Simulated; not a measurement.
# Changed inputs in constrained RPA: K2NbCl4 (started from the K2NiF4 type) (I4/mmm)

What does U in K2NbCl4 (started from the K2NiF4 type) (I4/mmm) depend on besides the window?

Calculated with an electronic-structure code; constrained RPA on LDA, plane waves, PAW.

The structure was built from a prototype and need not be the compound's stable phase.

### Step 1. The starting structure

It takes space group I4/mmm (No. 139, tetragonal). The conventional cell has a = 4.741 Å, b = 4.741 Å, c = 15.355 Å, α = 90.00°, β = 90.00°, γ = 90.00°. K has 9 Cl at 2.96 to 3.37 Å nearest. Nearest to Nb lie 6 Cl at 2.37 to 2.54 Å. Nearest to Cl lie 2 Nb at 2.37 Å and 4 K at 3.21 Å. Nearest to Cl lie 1 Nb at 2.54 Å and 5 K at 2.96 to 3.37 Å. Farther neighbours and most contacts between anions are not listed.

Structure file:

```cif
data_structure
_symmetry_space_group_name_H-M 'P 1'
_symmetry_Int_Tables_number 1
_cell_length_a 8.3775
_cell_length_b 8.3775
_cell_length_c 8.3775
_cell_angle_alpha 147.124
_cell_angle_beta 147.124
_cell_angle_gamma 47.180
_cell_volume 172.59
loop_
_atom_site_label
_atom_site_type_symbol
_atom_site_fract_x
_atom_site_fract_y
_atom_site_fract_z
_atom_site_occupancy
K1 K 0.35872 0.35872 0.00000 1
K2 K 0.64128 0.64128 0.00000 1
Nb3 Nb 0.00000 0.00000 0.00000 1
Cl4 Cl 0.00000 0.50000 0.50000 1
Cl5 Cl 0.50000 0.00000 0.50000 1
Cl6 Cl 0.16570 0.16570 0.00000 1
Cl7 Cl 0.83430 0.83430 0.00000 1
```

The structure was relaxed with LDA. The structure type comes from a generator and need not be one that this composition takes. The structure was generated from a model, not taken from a measurement. The runs that relaxed it are not among those shown. The program's search for lower electronic states was switched off, so nothing shows that the state found is the lowest. The default PAW set here is soft_2. Its files were made with PBE.

### Step 2. Base: Nb t2g, bands v2 to c1, 4×4×4 mesh, medium accuracy

Constrained RPA screens the interaction with every transition except those inside the target bands, which a later many-body model would treat itself.

The input, input.yaml:

```yaml
crystal:
  lattice:
    - [2.37064093, -2.37064093, 7.67745525]
    - [-2.37064093, 2.37064093, 7.67745525]
    - [-2.37064093, -2.37064093, -7.67745525]
  atoms:
    - { symbol: K, position: [0.3587212073, 0.3587212073, 0.0] }
    - { symbol: K, position: [0.6412787927, 0.6412787927, 0.0] }
    - { symbol: Nb, position: [0.0, 0.0, 0.0] }
    - { symbol: Cl, position: [0.0, 0.5, 0.5] }
    - { symbol: Cl, position: [0.5, 0.0, 0.5] }
    - { symbol: Cl, position: [0.1657031204, 0.1657031204, 0.0] }
    - { symbol: Cl, position: [0.8342968796, 0.8342968796, 0.0] }
kpoints:
  mp_grid: { grid: [8, 8, 8] }
hamiltonian:
  xc: lda
scf:
  occupations: { method: gaussian, width: 0.08 }
  n_extra_bands: 19
  max_iter: 150
  lower_state_search: "off"
output:
  crpa:
    kmesh: [4, 4, 4]
    target_bands: [v2, c1]
    projections: [{ species: Nb, l: d, shell: 4, orbitals: [dxz, dyz, dxy] }]
  local_orbitals:
    kmesh: [8, 8, 8]
    orbitals: [{ species: Nb, l: d, shell: 4, orbitals: [dxz, dyz, dxy] }]
    window: { bands: [v2, c1] }
    seedname: lo
```

On the command line:

```bash
> dft run input.yaml --threads 4 --pin off --max-ram 14745MiB --backend cpu --events-out ev --progress --plain --runs-dir out
```

Numbers of over 12 decimals in the logs are rounded to 6 here.

The program printed:

```text
scf.n_extra_bands = 19 over 30 filled bands (N_el = 59.0): the run solves 49 bands
Engine: dft, aarch64-unknown-linux-gnu
Pseudopotentials: kind: paw
Pseudopotential: K, paw, valence charge 9, recommended cutoff 420 eV (normal), K.paw
Pseudopotential: Nb, paw, valence charge 13, recommended cutoff 420 eV (normal), Nb.paw
Pseudopotential: Cl, paw, valence charge 7, recommended cutoff 420 eV (normal), Cl.paw
Functional definition: SPW92
  exchange = slater_x
  correlation = pw_c
Crystal: 7 atoms, lattice volume = 172.587 Å³
Basis set: ecut = 420 eV, 3321 PW (Γ)
Bands: 49, of which v1, the nominal top of the filled ones, is band 30 counted from 1 (29 counted from 0)
Symmetry: 16 space group operations
Space group: I4/mmm (ITA 139), of the structure as read, at distance tolerance 5.6e-5 Å
k-points: 59 of 512
Non-local potential: K, projectors of the file, l = 0: 3, l = 1: 2, l = 2: 2
Non-local potential: Nb, projectors of the file, l = 0: 3, l = 1: 2, l = 2: 2, l = 3: 1
Non-local potential: Cl, projectors of the file, l = 0: 2, l = 1: 2, l = 2: 2
PAW form: soft (Blöchl's): semilocal exchange-correlation on the pseudo side does not see the compensation charge
PAW frozen core: K, regenerated for the run's functional, and the local potential with it (the file was generated under x = pbe(κ = 0.804, μ = 0.219515), c = pbe(β = 0.066725))
PAW frozen core: Nb, regenerated for the run's functional, and the local potential with it (the file was generated under x = pbe(κ = 0.804, μ = 0.219515), c = pbe(β = 0.066725))
PAW frozen core: Cl, regenerated for the run's functional, and the local potential with it (the file was generated under x = pbe(κ = 0.804, μ = 0.219515), c = pbe(β = 0.066725))
PAW one-centre angular grid: K, 110 points (default); XC on 64 Gauss nodes
PAW one-centre angular grid: Nb, 590 points (default); XC on 64 Gauss nodes
PAW one-centre angular grid: Cl, 110 points (default); XC on 64 Gauss nodes
Initial density: superposition of atomic densities (neutral atoms: chi_scale 0, normalization atom), corrected by the library's trained network
Initial wavefunctions: pseudopotential atomic-orbital guess
Functional: x = slater, c = lda
SCF iter   1: F=—  HF=-11621.303879 eV  |F-HF|=—  |Δ(HF+E_count)|=         —  Δρ=7.67e-3  dr2=6.76e-2  ethr=1.77e-3  ⟨swp⟩=6.5  Hψ=13826  notcnv=0  defer=357
preconditioner: auto → LDOS  [metal: Δε(μ)=0.013 eV  Ē_g=14.288 eV  σ=0.080 eV  W_gap=0.09  n_scr=32 (ndim 8)  ℏωp=19.4 eV  f_vac=0.080  D(μ)=6.07/eV (n_scr^D=50)  β→1.0]
SCF iter   2: F=—  HF=-11621.286723 eV  |F-HF|=—  |Δ(HF+E_count)|=   1.72e-2  Δρ=3.64e-3  dr2=1.38e-2  ethr=1.15e-4  ⟨swp⟩=2.0  Hψ=5048  notcnv=0  defer=610
[...]
SCF iter   9: F=-11621.282479 eV  HF=-11621.282479 eV  |F-HF|=4.50e-8  |Δ(HF+E_count)|=   4.45e-8  Δρ=4.29e-6  dr2=5.39e-8  ethr=1.69e-10  ⟨swp⟩=11.3  Hψ=11883  notcnv=0
SCF 1 converged in 9 iterations: F = -11621.282479 eV  dr2 = 5.39e-8
[...]
NSCF: frozen V_eff on 63 k-points
NSCF: frozen V_eff on 13 k-points
[...]
cRPA screening: q 1/64
cRPA screening: q 2/64
cRPA screening: q 6/64 (q-point 3)
cRPA screening: q 8/64 (q-point 5)
cRPA screening: q 16/64 (q-point 6)
cRPA screening: q 32/64 (q-point 9)
cRPA screening: q 36/64 (q-point 10)
cRPA screening: q 44/64 (q-point 22)
cRPA screening: q 46/64 (q-point 24)
cRPA screening: q 48/64 (q-point 27)
cRPA screening: q 56/64 (q-point 30)
cRPA screening: q 60/64 (q-point 31)
cRPA screening: q 64/64 (q-point 43)
SCF converged after 9 iterations
Free energy (F): -11621.282479 eV
Harris-Foulkes:  -11621.282479 eV  (|F-HF|=4.50e-8)
Internal energy: -11621.260407 eV  (E = F + TS)
E sigma→0 (E₀):  -11621.271443 eV
Entropy (-TS):   -0.022073 eV (-3.153 meV/atom)
Fermi energy:    7.387565 eV
--- Per-component energies (eV) ---
  E_band       = -448.548433
  E_kinetic    = 1554.187271
  E_local      = -3714.418845  (includes V_loc(G=0)·N_el)
  E_nonlocal   = 278.137639
  E_hartree    = 1313.463703
  E_xc         = -865.640402
  E_vxc        = -1027.700600  (∫ρ·V_xc dr)
  E_paw        = -6952.520020  (= ΣΔE_a)
  E_vpaw       = -165.682612  (= ΣTr[D̂ρ^β])
  E_aug_tail   = 0.000391  (compensation charges beyond the density's cutoff)
  E_ewald      = -3236.172805
  E_core_change = 1.702661  (= ΣΔE_core)
  E_smearing   = -0.022073  (= −TS)
  E_closure    = 0.000000  (closes the sum)
  Σ components = -11621.282479   (vs F -11621.282479, Δ=0.00e0)
--- Band table (eV; the first three rows and the last of 59) ---
  k-point 0: bands = [... 26 lower, 3.0367, 3.0367, 5.6296, 6.6102, 6.6102, 7.7644, 8.1455, 9.0300, ... 15 higher]
  k-point 1: bands = [... 26 lower, 2.9072, 2.9619, 6.1583, 6.8017, 6.8198, 8.4386, 8.4746, 9.4884, ... 15 higher]
  k-point 2: bands = [... 26 lower, 2.8499, 2.9247, 7.1696, 7.3424, 7.3658, 9.1408, 10.0321, 10.3765, ... 15 higher]
  k-point 58: bands = [... 26 lower, 2.7921, 2.7921, 5.6311, 6.7889, 6.7889, 7.7611, 8.8405, 9.3850, ... 15 higher]
--- cRPA (band scheme, projected local orbitals): target bands 29..31 (1-based), 3 Wannier function(s), 4×4×4 mesh, 62 bands' worth read of 67 solved, ecut_chi 136.0 eV, v(q+G=0) probe_charge, pair densities all_electron ---
  χ-basis size per q: N_G = 608..635
  window electrons = 3.0000, filled by tetrahedron_uncorrected; constrained ε̄⁻¹(q = 0, 0) head = 0.298151; min gauge Gram eig = 0.6544
  Kanamori averages over each shell's own Wannier functions (sites counted from 0, functions from 1):
    Site 2, 4D, 3 of 5 d orbitals (Wannier functions 1, 2, 3; wannier90's mr 2, 3, 5):
      screened: U = 3.0921 eV, U' = 2.5498 eV, J = 0.2479 eV
      screened, to within: U = 6.0e-3 eV, U' = 6.0e-3 eV, J = 4.1e-4 eV
      bare: V = 10.0430 eV, V' = 9.2780 eV, J = 0.3558 eV
  Hermiticity witness max|P − P†| over intra, direct and exchange elements: 4.44e-15 eV (screened), 6.03e-23 eV (bare)
  Reality witness max|Im| over intra, direct and exchange elements: 3.75e-18 eV (screened), 1.37e-17 eV (bare)
```

Elapsed: 4.2 min, on 4 threads of Arm Neoverse V1, shared host; peak memory 1.2 GiB.

Numbers from this step:

```
U                                                 : 3.092 eV
U prime (inter-orbital)                           : 2.550 eV
J                                                 : 0.2479 eV
bare V                                            : 10.04 eV
bare J                                            : 0.3558 eV
stated bound on U                                 : 0.005967 eV
U over bare V                                     : 0.3079
electrons in the window                           : 3.000
head of the constrained inverse dielectric matrix : 0.2982
least eigenvalue of the projection's overlap      : 0.6544
target functions                                  : 3
bands in the sums                                 : 62
r.m.s. miss of the model bands                    : 5.94e-4 eV
width of the target bands                         : 3.075 eV
weight of the projected orbitals in the window    : 0.7977
```

On the Nb t2g shell, screening brings the on-site interaction from 10.0 eV down to U = 3.09 eV.

### Step 3. Changed: 2×2×2 mesh

input.yaml, as its differences from that of step 2:

```diff
@@ -24,9 +24,4 @@
   crpa:
-    kmesh: [4, 4, 4]
+    kmesh: [2, 2, 2]
     target_bands: [v2, c1]
     projections: [{ species: Nb, l: d, shell: 4, orbitals: [dxz, dyz, dxy] }]
-  local_orbitals:
-    kmesh: [8, 8, 8]
-    orbitals: [{ species: Nb, l: d, shell: 4, orbitals: [dxz, dyz, dxy] }]
-    window: { bands: [v2, c1] }
-    seedname: lo
```

The program printed:

```text
[...]
Crystal: 7 atoms, lattice volume = 172.587 Å³
Basis set: ecut = 420 eV, 3321 PW (Γ)
Bands: 49, of which v1, the nominal top of the filled ones, is band 30 counted from 1 (29 counted from 0)
Symmetry: 16 space group operations
[...]
k-points: 59 of 512
[...]
SCF iter   1: F=—  HF=-11621.303879 eV  |F-HF|=—  |Δ(HF+E_count)|=         —  Δρ=7.67e-3  dr2=6.76e-2  ethr=1.77e-3  ⟨swp⟩=6.5  Hψ=13826  notcnv=0  defer=357
[...]
SCF iter   9: F=-11621.282479 eV  HF=-11621.282479 eV  |F-HF|=4.50e-8  |Δ(HF+E_count)|=   4.45e-8  Δρ=4.29e-6  dr2=5.39e-8  ethr=1.69e-10  ⟨swp⟩=11.3  Hψ=11883  notcnv=0
SCF 1 converged in 9 iterations: F = -11621.282479 eV  dr2 = 5.39e-8
[...]
NSCF: frozen V_eff on 4 k-points
[...]
cRPA screening: q 1/8
cRPA screening: q 2/8
cRPA screening: q 4/8 (q-point 3)
cRPA screening: q 8/8
SCF converged after 9 iterations
Free energy (F): -11621.282479 eV
[...]
Internal energy: -11621.260407 eV  (E = F + TS)
E sigma→0 (E₀):  -11621.271443 eV
Entropy (-TS):   -0.022073 eV (-3.153 meV/atom)
Fermi energy:    7.387565 eV
[...]
--- Band table (eV; the first three rows and the last of 59) ---
  k-point 0: bands = [... 26 lower, 3.0367, 3.0367, 5.6296, 6.6102, 6.6102, 7.7644, 8.1455, 9.0300, ... 15 higher]
  k-point 1: bands = [... 26 lower, 2.9072, 2.9619, 6.1583, 6.8017, 6.8198, 8.4386, 8.4746, 9.4884, ... 15 higher]
  k-point 2: bands = [... 26 lower, 2.8499, 2.9247, 7.1696, 7.3424, 7.3658, 9.1408, 10.0321, 10.3765, ... 15 higher]
  k-point 58: bands = [... 26 lower, 2.7921, 2.7921, 5.6311, 6.7889, 6.7889, 7.7611, 8.8405, 9.3850, ... 15 higher]
[...]
χ-basis size per q: N_G = 611..630
[...]
Site 2, 4D, 3 of 5 d orbitals (Wannier functions 1, 2, 3; wannier90's mr 2, 3, 5):
      screened: U = 2.7908 eV, U' = 2.2427 eV, J = 0.2477 eV
      screened, to within: U = 5.0e-3 eV, U' = 5.0e-3 eV, J = 4.4e-4 eV
      bare: V = 10.2263 eV, V' = 9.4383 eV, J = 0.3611 eV
[...]
```

Wall time 28 s (4 threads); peak memory 1 GiB; 1.8 min of CPU time.

Numbers from this step:

```
U                                                 : 2.791 eV
U prime (inter-orbital)                           : 2.243 eV
J                                                 : 0.2477 eV
bare V                                            : 10.23 eV
bare J                                            : 0.3611 eV
stated bound on U                                 : 0.004926 eV
U over bare V                                     : 0.2729
electrons in the window                           : 3.000
head of the constrained inverse dielectric matrix : 0.2744
least eigenvalue of the projection's overlap      : 0.6544
target functions                                  : 3
bands in the sums                                 : 62
width of the target bands                         : 3.075 eV
weight of the projected orbitals in the window    : 0.7977
```

On the Nb t2g shell, screening brings the on-site interaction from 10.2 eV down to U = 2.79 eV.

### Step 4. Changed: sums over states

input.yaml, as its differences from that of step 3:

```diff
@@ -24,4 +24,7 @@
   crpa:
-    kmesh: [2, 2, 2]
+    kmesh: [4, 4, 4]
     target_bands: [v2, c1]
     projections: [{ species: Nb, l: d, shell: 4, orbitals: [dxz, dyz, dxy] }]
+    accuracy: sum_over_states
+    n_empty_bands: 60
+    ecut_chi: 70
```

The program printed:

```text
[...]
Crystal: 7 atoms, lattice volume = 172.587 Å³
Basis set: ecut = 420 eV, 3321 PW (Γ)
Bands: 49, of which v1, the nominal top of the filled ones, is band 30 counted from 1 (29 counted from 0)
Symmetry: 16 space group operations
[...]
k-points: 59 of 512
[...]
χ-basis size per q: N_G = 222..247
[...]
U and J over all bands: no bound (output.crpa.accuracy: sum_over_states); those below are of the sums over the bands read on the sphere of ecut_chi, with what the atoms add
[...]
Site 2, 4D, 3 of 5 d orbitals (Wannier functions 1, 2, 3; wannier90's mr 2, 3, 5):
      screened: U = 3.1934 eV, U' = 2.5842 eV, J = 0.2674 eV
      bare: V = 10.0430 eV, V' = 9.2780 eV, J = 0.3558 eV
[...]
[key lines of the parts left out:]
SCF converged after 9 iterations
Free energy (F): -11621.282479 eV
Fermi energy:    7.387565 eV
```

Elapsed: 55 s, on 4 threads; peak memory 0.91 GiB.

This variant gives U = 3.19 eV against 3.09 eV. It is a finite sum over empty states with no bound on its error and stays out of the table below.

(Part 1 of 2 ends here.)

[Paths, hosts, dates, memory and timing lines, banners, echoed tables and standing remarks are left out of the program output.]

[Logs are printed without paths, hosts, clocks, repeated set-up lines and the standing remarks that a program may print on its own settings, such as how far it seeks lower states.]

[Runs of the session that timed out or met a known fault of the program may be left out.]

[Hosts, paths, dates, database ids (printed as entryN), source tags and the programs' standing remarks are cut or masked in the printed files.]
